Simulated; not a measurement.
# H-type WTe2 bilayer (3R stacking) in a perpendicular field, part 2 of 2

Aim: how the H-type WTe2 bilayer (3R stacking) screens a field along its normal, and what the field does to its bands. A positive field points along +c.

Plane-wave DFT, PBE-D3(BJ), built-in PAW (the session's first sound run).

So far, gap along the path (eV): step 3 (single point, field 0, start network, PBE D3(BJ)) 1.05; step 6 (field 0.15 V/Å, PBE D3(BJ)) 1.08; step 7 (field 0.25 V/Å, PBE D3(BJ)) 1.08; step 8 (field -0.25 V/Å, PBE D3(BJ)) 0.934; step 10 (PBE spin-orbit, k-mesh 12×12×1, other threshold) 0.705.

## Step 11: With spin-orbit coupling, k-mesh 12×12×1, field 0.2 V/Å

The same in a field along the normal.

The input, input.yaml:

```yaml
crystal:
  lattice:
    - [3.5088347437, 0.0, 0.0]
    - [-1.7544173718, 3.0387400257, 0.0]
    - [0.0, 0.0, 28.5533263719]
  atoms:
    - { symbol: Te, position: [0.3333333333, 0.6666666667, 0.3151997033] }
    - { symbol: W, position: [0.0, 0.0, 0.3790921654] }
    - { symbol: Te, position: [0.3333333333, 0.6666666667, 0.4428391181] }
    - { symbol: Te, position: [0.6666666667, 0.3333333333, 0.55709755] }
    - { symbol: W, position: [0.3333333333, 0.6666666667, 0.6209796396] }
    - { symbol: Te, position: [0.6666666667, 0.3333333333, 0.6848002967] }
kpoints:
  mp_grid: { grid: [12, 12, 1] }
  band_path: { path: [[0, 0, 0], [0.12, 0, 0]], npoints: 24 }
hamiltonian:
  xc: pbe
  pseudopotentials: { kind: paw_fr }
magnetization:
  noncollinear: true
  spin_orbit: true
scf:
  occupations: { method: fermi_dirac, width: 0.05 }
  convergence: { dr2_threshold: 1.0e-09 }
efield:
  axis: 3
  dipole_correction: true
  ramp_position: 0.9678
  ramp_width: 0.0644
  amplitude: 0.2
output:
  write_potential: true
  write_density: true
  volumetric_format: npy
```

Started as:

```console
dft run input.yaml --threads 4 --pin off --max-ram 12288MiB --backend cpu --events-out ev --progress --plain --runs-dir out
```

The job ended after 78 s (4 threads of AMD EPYC 9R14 (Zen 4), shared host; peak memory 3.2 GiB; 5.1 min of CPU time).

This step gave:

```
dipole along the normal            : 0.1536 e·Å
gap along the path                 : 2.224 eV
smallest direct gap along the path : 2.396 eV
gap, the smaller of path and mesh  : 0.8016 eV
```

The dipole is 0.154 e·Å, and the gap 0.802 eV.

## Step 12: Spin splitting near the zone centre

This step: plane-wave DFT, PBE, fully relativistic PAW with spin-orbit coupling; spin splitting near the zone centre.

Levels that meet at the zone centre are followed outwards; a split that grows in proportion to k gives the Rashba parameter as ΔE/2k.

Numbers from this step:

```yaml
largest_split_over_2k_that_stays_linear_in_k: 0.5578 eV Å
```

Groups of levels that meet at the zone centre and whose split, tested at two k, grows in proportion to k or stays under 1 meV; groups that fail this test are left out. Spin splitting, by row:

| level at the first point (eV from the Fermi level) | states | split at k = 0.031 1/A (eV) | split over 2k (eV Å) |
| --- | --- | --- | --- |
| -2.304 | 2 | 0.0024 | 0.03869 |
| -1.906 | 2 | 0.0346 | 0.5578 |
| -1.731 | 2 | 0.0023 | 0.03708 |
| -1.201 | 2 | 0.0091 | 0.1467 |
| -0.5099 | 2 | 3.00e-4 | 0 |
| 2.08 | 2 | 0.0014 | 0.02257 |
| 2.214 | 2 | 4.00e-4 | 0 |
| 2.481 | 2 | 0.0161 | 0.2596 |

## Step 13: The same run with other settings: scf.convergence.dr2_threshold = 1e-11

This step: plane-wave DFT, PBE-D3(BJ), built-in PAW.

A run with a changed input: it repeats the earlier run at 0.03 V/Å with scf.convergence.dr2_threshold from 1e-10 to 1e-11.

input.yaml, the sections that differ from step 11:

```yaml
kpoints:
  mp_grid: { grid: [18, 18, 1] }
  band_path:
    path: [[0, 0, 0], [0.5, 0, 0], [0.33333333, 0.33333333, 0], [0, 0, 0]]
    npoints: 16
hamiltonian:
  xc: pbe
  dispersion: d3bj
scf:
  occupations: { method: fermi_dirac, width: 0.05 }
  convergence: { dr2_threshold: 1.0e-11 }
efield:
  axis: 3
  dipole_correction: true
  ramp_position: 0.97
  ramp_width: 0.06
  amplitude: 0.03
# crystal, output: as in step 11
# magnetization: removed
```

Wall time 19 s (4 threads); peak memory 1.1 GiB.

This step gave:

* dipole along the normal: 0.02686 e·Å
* gap along the path: 1.062 eV
* smallest direct gap along the path: 1.132 eV
* gap, the smaller of path and mesh: 1.062 eV

The electronic bands at the labelled points (eV, zero at the Fermi level of the run, which the smearing sets inside the gap):

| point | band 43 | band 44 | band 45 | band 46 | band 47 | band 48 | band 49 | band 50 |
| --- | --- | --- | --- | --- | --- | --- | --- | --- |
| Γ | -1.38 | -1.38 | -1.35 | -0.53 | 2.51 | 2.51 | 2.65 | 2.65 |
| halfway | -1.70 | -1.62 | -1.57 | -1.39 | 0.89 | 1.25 | 1.61 | 1.81 |
| M | -1.65 | -1.54 | -1.12 | -0.93 | 1.26 | 1.31 | 1.45 | 1.63 |
| halfway | -2.57 | -2.34 | -0.93 | -0.81 | 1.09 | 1.15 | 1.71 | 1.81 |
| K | -2.61 | -2.50 | -0.60 | -0.52 | 0.61 | 0.66 | 1.31 | 1.41 |
| halfway | -1.80 | -1.54 | -1.18 | -1.16 | 0.63 | 0.92 | 1.41 | 1.46 |
| Γ | -1.38 | -1.38 | -1.35 | -0.53 | 2.51 | 2.51 | 2.65 | 2.65 |

| quantity | this run | earlier run | difference |
| --- | --- | --- | --- |
| dipole along the normal (e·Å) | 0.02686 | 0.02687 | -3.8e-6 |
| gap along the path (eV) | 1.062 | 1.062 | -3.0e-6 |
| smallest direct gap along the path (eV) | 1.132 | 1.132 | -4.0e-6 |

Nothing in the table moves by 0.01 in its unit (for the dipole 0.5 % and 5e-5 e·Å). The run took 17 SCF cycles against 15.

The path shows an indirect gap of 1.06 eV (valence top at K, conduction bottom between K and Γ). The least direct gap is 1.13 eV.

## Step 14: The same run with other settings

An input spoilt on purpose, to show how the run answers: it repeats the earlier run at 0.03 V/Å with efield.ramp_width from 0.06 to 0.9, and scf.max_iter set to 60.

Edit input.yaml of step 13 so:

```diff
@@ -22,3 +22,4 @@
   occupations: { method: fermi_dirac, width: 0.05 }
-  convergence: { dr2_threshold: 1.0e-11 }
+  convergence: { dr2_threshold: 1.0e-10 }
+  max_iter: 60
 efield:
@@ -27,3 +28,3 @@
   ramp_position: 0.97
-  ramp_width: 0.06
+  ramp_width: 0.9
   amplitude: 0.03
```

Elapsed: 0.29 s, on 4 threads; peak memory 0.52 GiB.

The input was rejected at the start.

The program's message: “Error: efield: ion 0 (Te) at fractional coordinate 0.3152 along the field axis lies inside the sawtooth ramp with 2 of the planes that the density is read on at each end, [0.9596, 0.8804] — the ramp m …”

The fault put into the input: a ramp so wide that it reaches the atoms.

## Step 15: Results

```json
{
 "gap without field": "1.05 eV",
 "ionisation energy, upper face": "4.56 eV",
 "electron affinity, upper face": "3.51 eV",
 "step between the vacuum levels": "-0.0773 eV",
 "equivalent conductor thickness, atoms held": "12.6 Å",
 "largest split over 2k that stays linear in k at 0.2 V/Å": "0.558 eV Å"
}
```

In words: The induced dipole equals that of a perfect conductor 12.62 Å thick, while the outer atoms lie 10.55 Å apart; an out-of-plane ε follows only once a thickness t is chosen, by 1 − 1/ε = 12.62 Å / t. The two faces differ: the vacuum level above lies 0.08 eV lower than the one below. The gap goes from 1.05 eV to 0.93 eV at -0.25 V/Å. Semilocal functionals give gaps that are too small, and excitons are not included. The field series itself is without spin-orbit coupling.

[Logs are printed without paths, hosts, clocks, repeated set-up lines and the standing remarks that a program may print on its own settings, such as how far it seeks lower states.]

[Hosts, paths, dates, database ids (printed as entryN), source tags and the programs' standing remarks are cut or masked in the printed files.]

[Maps of the electrostatic potential energy from the program leave out the sawtooth potential of an applied field or a dipole correction, so their vacuum need not be flat; planar profiles and work functions include it.]
